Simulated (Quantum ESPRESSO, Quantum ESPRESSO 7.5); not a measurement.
# 1T-SnS2, 2 layers, AA stacking against a metal electrode: a series in the charge of the slab

Wanted: a table for 1T-SnS2, 2 layers, AA stacking against a metal electrode against the charge of the slab, and what can be fitted to it.

Program: Quantum ESPRESSO 7.5. Level of theory: plane-wave DFT, PBE, GBRV ultrasoft pseudopotentials (geometry by pw.x at PBE-D3(BJ), GBRV ultrasoft). Results are calculated unless marked as measured.

**1. Starting point**

The cell holds 6 atoms: 4 S and 2 Sn. Its edges and angles: a = 3.700 Å, b = 3.700 Å, c = 22.830 Å, α = 90.0°, β = 90.0°, γ = 120.0°. It derives from SnS2. Vacuum lies along c.

Set-up: The slab is relaxed neutral under PBE-D3(BJ), then held. ESM with bc3: vacuum below and a metal electrode about 6 Å above the top atoms. Fermi-Dirac smearing of 0.004 Ry and a dense mesh. Charges are set per cell from the starting area.

Members 2, 3, 4.5, 6, 7 and 8 took the same steps and show in the table alone.

**2. Relaxing cell and ions of the reference**

What the set-up leaves free in this member is relaxed.

File ref.relax.in:

```
&control
  prefix = 'ref.relax'
  outdir = './out'
  pseudo_dir = './pseudo'
  nstep = 80
  forc_conv_thr = 0.0004
  calculation = 'vc-relax'
  etot_conv_thr = 1e-06
/
&system
  ibrav = 0
  nat = 6
  ntyp = 2
  ecutwfc = 50
  ecutrho = 250
  vdw_corr = 'grimme-d3'
  dftd3_version = 4
  occupations = 'smearing'
  smearing = 'fd'
  degauss = 0.004
/
&electrons
  conv_thr = 1e-09
  mixing_beta = 0.4
  electron_maxstep = 120
  mixing_mode = 'plain'
/
&ions
/
&cell
  cell_dofree = '2Dxy'
  press_conv_thr = 0.3
/
ATOMIC_SPECIES
  S   32.0600  s_pbe_v1.4.uspp.F.UPF
  Sn  118.7100  sn_pbe_v1.4.uspp.F.UPF
CELL_PARAMETERS angstrom
  3.70000000000000 0.00000000000000 0.00000000000000
  -1.85000000000000 3.20429399400242 0.00000000000000
  0.00000000000000 0.00000000000000 22.83033368530590
ATOMIC_POSITIONS crystal
  S   0.666666666700 0.333333333300 0.350410997503
  Sn  0.000000000000 0.000000000000 0.390164399001
  S   0.333333333300 0.666666666700 0.429917800499
  S   0.666666666700 0.333333333300 0.570082199501
  Sn  0.000000000000 0.000000000000 0.609835600999
  S   0.333333333300 0.666666666700 0.649589002497
K_POINTS automatic
  12 12 1 0 0 0
```

Started as:

```console
> OMP_NUM_THREADS=1 mpirun -n 4 pw.x -nk 4 -in ref.relax.in > ref.relax.out
```

The program printed:

```text
Program PWSCF v.7.5 starts
[citation notice left out]

     Parallel version (MPI & OpenMP), running on       4 processor cores
     Number of MPI processes:                 4
     Threads/MPI process:                     1

     MPI processes distributed on     1 nodes
[...]
Current dimensions of program PWSCF are:
     Max number of different atomic species (ntypx) = 10
     Max number of k-points (npk) =  40000
     Max angular momentum in pseudopotentials (lmaxx) =  4
     Message from routine setup:
     using ibrav=0 with symmetry is DISCOURAGED, use correct ibrav instead

     K-points division:     npool     =       4
     Subspace diagonalization in iterative solution of the eigenvalue problem:
     a serial algorithm will be used

     G-vector sticks info
     --------------------
     sticks:   dense  smooth     PW     G-vecs:    dense   smooth      PW
     Sum         847     673    199               122119    87291   13983

     Using Slab Decomposition

     bravais-lattice index     =            0
     lattice parameter (alat)  =       6.9920  a.u.
     unit-cell volume          =    1826.5978 (a.u.)^3
     number of atoms/cell      =            6
     number of atomic types    =            2
     number of electrons       =        52.00
     number of Kohn-Sham states=           31
     kinetic-energy cutoff     =      50.0000  Ry
     charge density cutoff     =     250.0000  Ry
     scf convergence threshold =      1.0E-09
     mixing beta               =       0.4000
     number of iterations used =            8  plain     mixing
     energy convergence thresh.=      1.0E-06
     force convergence thresh. =      4.0E-04
     press convergence thresh. =      3.0E-01
     Exchange-correlation=  SLA  PW   PBX  PBC
                           (   1   4   3   4   0   0   0)
     nstep                     =           80

     celldm(1)=   6.991987  celldm(2)=   0.000000  celldm(3)=   0.000000
     celldm(4)=   0.000000  celldm(5)=   0.000000  celldm(6)=   0.000000

     crystal axes: (cart. coord. in units of alat)
               a(1) = (   1.000000   0.000000   0.000000 )
               a(2) = (  -0.500000   0.866025   0.000000 )
               a(3) = (   0.000000   0.000000   6.170360 )

     reciprocal axes: (cart. coord. in units 2 pi/alat)
               b(1) = (  1.000000  0.577350 -0.000000 )
               b(2) = (  0.000000  1.154701  0.000000 )
               b(3) = (  0.000000 -0.000000  0.162065 )

     PseudoPot. # 1 for S  read from file:
     ./pseudo/s_pbe_v1.4.uspp.F.UPF
     Pseudo is Ultrasoft + core correction, Zval =  6.0
     Generated by new atomic code, or converted to UPF format
     Using radial grid of  907 points,  6 beta functions with:
                l(1) =   0
                l(2) =   0
                l(3) =   1
                l(4) =   1
                l(5) =   2
                l(6) =   2
     Q(r) pseudized with  8 coefficients,  rinner =    1.300   1.300   1.300
                                                       1.300   1.300

     PseudoPot. # 2 for Sn read from file:
     ./pseudo/sn_pbe_v1.4.uspp.F.UPF
     Pseudo is Ultrasoft + core correction, Zval = 14.0
     Generated by new atomic code, or converted to UPF format
     Using radial grid of  891 points,  6 beta functions with:
                l(1) =   0
                l(2) =   0
                l(3) =   1
                l(4) =   1
                l(5) =   2
                l(6) =   2
     Q(r) pseudized with  8 coefficients,  rinner =    1.350   1.350   1.350
                                                       1.350   1.350

     atomic species   valence    mass     pseudopotential
     S                 6.00    32.06000     S ( 1.00)
     Sn               14.00   118.71000     Sn( 1.00)

     12 Sym. Ops., with inversion, found

   Cartesian axes

     site n.     atom                  positions (alat units)
         1        S      tau(   1) = (   0.5000000   0.2886751   2.1621622  )
         2        Sn     tau(   2) = (   0.0000000   0.0000000   2.4074550  )
         3        S      tau(   3) = (  -0.0000000   0.5773503   2.6527478  )
         4        S      tau(   4) = (   0.5000000   0.2886751   3.5176127  )
         5        Sn     tau(   5) = (   0.0000000   0.0000000   3.7629055  )
         6        S      tau(   6) = (  -0.0000000   0.5773503   4.0081983  )

     --------------------------------------------
     DFT-D3 Dispersion Correction (3-body terms):
     --------------------------------------------
       Reference C6 values for interpolation:

         atom   Coordination number   C6
         S          0.000           268.01
         S          0.995           261.99
         S          1.990           251.62
         Sn         0.000          1255.14
         Sn         0.951          1084.09
         Sn         1.950          1010.83
         Sn         2.926           818.29
         Sn         3.912           672.20

       Values used:

         atom   Coordination number  R0_AB[au]  C6      C8
         S          4.253            3.128    251.62  12327.25
         Sn         7.165            3.957    672.20  84369.06
         S          4.295            3.128    251.62  12327.25
         S          4.295            3.128    251.62  12327.25
         Sn         7.165            3.957    672.20  84369.06
         S          4.253            3.128    251.62  12327.25

         Molecular C6 ( Ry / a.u.^6 ) =     13276.96

     number of k points=    19  Fermi-Dirac smearing, width (Ry)=  0.0040
                       cart. coord. in units 2pi/alat
        k(    1) = (   0.0000000   0.0000000   0.0000000), wk =   0.0138889
        k(    2) = (   0.0000000   0.0962250   0.0000000), wk =   0.0833333
        k(    3) = (   0.0000000   0.1924501   0.0000000), wk =   0.0833333
        k(    4) = (   0.0000000   0.2886751   0.0000000), wk =   0.0833333
        k(    5) = (   0.0000000   0.3849002   0.0000000), wk =   0.0833333
        k(    6) = (   0.0000000   0.4811252   0.0000000), wk =   0.0833333
        k(    7) = (   0.0000000  -0.5773503   0.0000000), wk =   0.0416667
        k(    8) = (   0.0833333   0.1443376   0.0000000), wk =   0.0833333
        k(    9) = (   0.0833333   0.2405626   0.0000000), wk =   0.1666667
        k(   10) = (   0.0833333   0.3367877   0.0000000), wk =   0.1666667
[...]
k(   19) = (   0.3333333   0.5773503   0.0000000), wk =   0.0277778

     Dense  grid:   122119 G-vectors     FFT dimensions: (  36,  36, 225)

     Smooth grid:    87291 G-vectors     FFT dimensions: (  32,  32, 200)
[...]
Energy error            =      1.2E-01 Ry
     Gradient error          =      6.6E-02 Ry/Bohr
     Cell gradient error     =      5.7E-01 kbar

     number of scf cycles    =   3
     number of bfgs steps    =   2

     enthalpy           old  =    -414.9411822312 Ry
     enthalpy           new  =    -415.0629079925 Ry

     CASE: enthalpy          _new < enthalpy          _old

     new trust radius        =       0.1912395276 bohr
     new conv_thr            =       0.0000000010 Ry

     new unit-cell volume =   2088.33179 a.u.^3 (   309.45884 Ang^3 )
     density =      1.96211 g/cm^3

CELL_PARAMETERS (angstrom)
   3.956216084   0.000000000   0.000000000
  -1.978108042   3.426183631   0.000000000
   0.000000000   0.000000000  22.830333685

ATOMIC_POSITIONS (crystal)
S                0.6666666667        0.3333333333        0.3344845149
Sn               0.0000000000        0.0000000000        0.3902574495
S                0.3333333333        0.6666666667        0.4458598965
S                0.6666666667        0.3333333333        0.5541401035
Sn               0.0000000000        0.0000000000        0.6097425505
S                0.3333333333        0.6666666667        0.6655154851

[...]
NEW-OLD atomic charge density approx. for the potential
     New effective cutoffs (rho, wfc):  248.33   49.86

     negative rho (up, down):  4.097E-04 0.000E+00

     total cpu time spent up to now is      166.8 secs

     per-process dynamical memory:   129.3 Mb

[...]
!    total energy              =    -415.09630777 Ry
[...]
Total force =     0.061143     Total SCF correction =     0.000088
[...]
number of bfgs steps    =   3
[...]
new trust radius        =       0.1300090592 bohr
[...]
!    total energy              =    -415.10844153 Ry
[...]
Total force =     0.022008     Total SCF correction =     0.000031
[...]
number of bfgs steps    =   4
[...]
new trust radius        =       0.1208454320 bohr
[...]
!    total energy              =    -415.11958647 Ry
[...]
Total force =     0.010898     Total SCF correction =     0.000083
[...]
number of bfgs steps    =   5
[...]
new trust radius        =       0.2047658066 bohr
[...]
!    total energy              =    -415.16254913 Ry
[...]
Total force =     0.016815     Total SCF correction =     0.000038
[...]
number of bfgs steps    =  16
[...]
new trust radius        =       0.1673647350 bohr
[...]
Self-consistent Calculation

     iteration #  1     ecut=    50.00 Ry     beta= 0.40
     Davidson diagonalization with overlap
     c_bands:  1 eigenvalues not converged
     ethr =  1.00E-06,  avg # of iterations = 17.7

     negative rho (up, down):  1.495E-04 0.000E+00

     total cpu time spent up to now is      939.6 secs

     total energy              =    -415.10062398 Ry
     estimated scf accuracy    <       0.12827796 Ry

[...]
iteration # 15     ecut=    50.00 Ry     beta= 0.40
[...]
negative rho (up, down):  2.237E-04 0.000E+00

[...]
End of self-consistent calculation

          k = 0.0000 0.0000 0.0000 ( 10855 PWs)   bands (ev):

   -20.7958 -20.7958 -20.7957 -20.7957 -20.7523 -20.7521 -20.7267 -20.7267
   -20.7267 -20.7267 -13.5316 -13.4275 -11.8301 -11.6347  -5.2692  -4.6994
    -1.3443  -0.5008  -0.5008  -0.4352  -0.4352  -0.3793  -0.1083  -0.1083
    -0.0465  -0.0465   2.2887   2.9268   3.8818   3.9205   5.4182

          k =-0.0000 0.0975 0.0000 ( 10855 PWs)   bands (ev):

   -20.7996 -20.7995 -20.7913 -20.7912 -20.7491 -20.7487 -20.7301 -20.7298
   -20.7269 -20.7267 -13.4543 -13.3506 -11.7711 -11.5790  -5.2588  -4.7378
    -1.3958  -1.0564  -0.9669  -0.7313  -0.6551  -0.4772  -0.3657  -0.2233
    -0.0519   0.0258   2.6600   3.0545   4.2796   4.3269   5.3616

          k =-0.0000 0.1950 0.0000 ( 10867 PWs)   bands (ev):

   -20.8116 -20.8115 -20.7801 -20.7800 -20.7425 -20.7424 -20.7351 -20.7350
   -20.7260 -20.7260 -13.2263 -13.1241 -11.6064 -11.4256  -5.2735  -4.9044
    -2.2691  -1.9930  -1.2904  -1.1588  -1.0759  -1.0707  -0.9452  -0.2057
    -0.0571   0.0544   2.8979   3.0867   4.6827   4.9007   5.6600

          k =-0.0000 0.2926 0.0000 ( 10890 PWs)   bands (ev):

   -20.8301 -20.8298 -20.7682 -20.7680 -20.7498 -20.7496 -20.7240 -20.7239
   -20.7215 -20.7214 -12.8624 -12.7636 -11.3764 -11.2182  -5.4811  -5.3015
    -3.2374  -2.9001  -1.9280  -1.6095  -1.5950  -1.5007  -0.8864  -0.2210
    -0.1440   0.0001   2.4559   2.7702   4.8848   5.1268   6.1797

          k =-0.0000 0.3901 0.0000 ( 10896 PWs)   bands (ev):

   -20.8497 -20.8496 -20.7616 -20.7615 -20.7583 -20.7582 -20.7114 -20.7113
   -20.7102 -20.7100 -12.3983 -12.3069 -11.1572 -11.0380  -6.0135  -5.8889
    -3.8857  -3.6038  -2.3535  -1.9539  -1.8573  -1.8446  -0.7318  -0.3219
    -0.2526  -0.0847   1.9799   2.2461   4.9020   5.0253   6.1387

          k =-0.0000 0.4876 0.0000 ( 10912 PWs)   bands (ev):

   -20.8647 -20.8645 -20.7644 -20.7643 -20.7598 -20.7597 -20.7009 -20.7007
   -20.7000 -20.6998 -11.9183 -11.8412 -11.0548 -10.9889  -6.5454  -6.4444
    -4.3219  -4.0706  -2.4081  -2.1864  -2.0891  -1.8659  -0.6550  -0.4637
    -0.3354  -0.1536   1.6637   1.8492   4.7828   4.8741   5.9806

[...]
the Fermi energy is     0.8467 ev

!    total energy              =    -415.16330912 Ry
     estimated scf accuracy    <          1.6E-10 Ry
     smearing contrib. (-TS)   =      -0.00000002 Ry
     internal energy E=F+TS    =    -415.16330910 Ry

     The total energy is F=E-TS. E is the sum of the following terms:
     one-electron contribution =   -1797.30002517 Ry
     hartree contribution      =     916.65660031 Ry
     xc contribution           =    -119.94105020 Ry
     ewald contribution        =     585.54067838 Ry
     DFT-D3 Dispersion         =      -0.11951242 Ry

     convergence has been achieved in  15 iterations

     negative rho (up, down):  2.237E-04 0.000E+00

     Forces acting on atoms (cartesian axes, Ry/au):

     atom    1 type  1   force =     0.00000000    0.00000000    0.00153347
     atom    2 type  2   force =    -0.00000000   -0.00000000   -0.00393169
     atom    3 type  1   force =     0.00000000   -0.00000000    0.00214021
     atom    4 type  1   force =    -0.00000000    0.00000000   -0.00214021
     atom    5 type  2   force =     0.00000000    0.00000000    0.00393169
     atom    6 type  1   force =     0.00000000    0.00000000   -0.00153347

     Total force =     0.006692     Total SCF correction =     0.000052

     Computing stress (Cartesian axis) and pressure

     negative rho (up, down):  2.237E-04 0.000E+00
          total   stress  (Ry/bohr**3)                   (kbar)     P=       -1.76
  -0.00000303   0.00000000  -0.00000000           -0.45        0.00       -0.00
   0.00000000  -0.00000303  -0.00000000            0.00       -0.45       -0.00
   0.00000000   0.00000000  -0.00002982            0.00        0.00       -4.39

     Energy error            =      7.6E-04 Ry
     Gradient error          =      3.9E-03 Ry/Bohr
     Cell gradient error     =      4.5E-01 kbar

     number of scf cycles    =  18
     number of bfgs steps    =  17

     enthalpy           old  =    -415.1625491285 Ry
     enthalpy           new  =    -415.1633091172 Ry

     CASE: enthalpy          _new < enthalpy          _old

     new trust radius        =       0.0379177415 bohr
     new conv_thr            =            9.8E-11 Ry

     new unit-cell volume =   1775.57103 a.u.^3 (   263.11248 Ang^3 )
     density =      2.30773 g/cm^3

CELL_PARAMETERS (angstrom)
   3.647953379   0.00
```

It took 21 min on 4 MPI ranks of Arm Neoverse V1, shared host; peak memory 1.1 GiB.

Relaxation path (22 of 23):

```csv
step,energy less that of the first step (eV),largest force (eV/Å),volume (Å³)
1,0.0000,6.1422,270.67
2,-4.0452,3.4344,290.52
3,-5.7014,1.6979,304.47
4,-6.1558,0.7914,309.46
5,-6.3209,0.2873,308.54
6,-6.4725,0.1688,302.75
7,-6.6695,0.6350,289.19
8,-6.8244,0.6779,274.75
9,-6.8767,0.2454,269.08
10,-6.8822,0.2169,270.17
11,-6.8895,0.2118,270.78
13,-6.9210,0.2873,271.24
14,-6.9474,0.3320,270.93
15,-6.9809,0.3601,270.05
16,-7.0204,0.3481,268.36
17,-7.0571,0.2547,265.44
18,-7.0674,0.1011,263.52
19,-7.0680,0.0276,263.11
20,-7.0680,0.0092,263.15
21,-7.0680,0.0032,263.18
22,-7.0681,0.0032,263.17
23,-7.0464,0.0032,263.17
```

```csv
cell as run,before,after,change
a (Å),3.700,3.648,-1.4 %
b (Å),3.700,3.648,-1.4 %
```

The atoms that moved most (Å, along periodic axes as changes of fractional coordinates times the final cell, across vacuum about the mean position):

```csv
atom,dx,dy,dz,length
S6,0.000,0.000,1.014,1.014
S1,0.000,0.000,-1.014,1.014
Sn5,0.000,0.000,0.433,0.433
Sn2,0.000,0.000,-0.433,0.433
S4,0.000,0.000,-0.147,0.147
S3,0.000,0.000,0.147,0.147
```

Final coordinates:

```cif
data_structure
_symmetry_space_group_name_H-M 'P 1'
_symmetry_Int_Tables_number 1
_cell_length_a 3.6483
_cell_length_b 3.6483
_cell_length_c 22.8303
_cell_angle_alpha 90.000
_cell_angle_beta 90.000
_cell_angle_gamma 120.000
_cell_volume 263.17
loop_
_atom_site_label
_atom_site_type_symbol
_atom_site_fract_x
_atom_site_fract_y
_atom_site_fract_z
_atom_site_occupancy
S1 S 0.66667 0.33333 0.30598 1
Sn2 Sn 0.00000 0.00000 0.37120 1
S3 S 0.33333 0.66667 0.43634 1
S4 S 0.66667 0.33333 0.56366 1
Sn5 Sn 0.00000 0.00000 0.62880 1
S6 S 0.33333 0.66667 0.69402 1
```

 The last row is no step: it is a fresh SCF in the final cell with a new plane-wave basis, +22 meV from the row before, a sign that the cell is biased by the basis (Pulay stress).

This step gave:

* free energy: -5648.5635 eV
* Fermi energy: 0.8633 eV

(Continued in part 2 of 3.)

[Logs are printed without paths, hosts, clocks, repeated set-up lines and the standing remarks that a program may print on its own settings, such as how far it seeks lower states.]

[Hosts, paths, dates, database ids (printed as entryN), source tags and the programs' standing remarks are cut or masked in the printed files.]

[Maps of the electrostatic potential energy from the unnamed code leave out the sawtooth potential of an applied field or a dipole correction, so their vacuum need not be flat; planar profiles and work functions include it.]
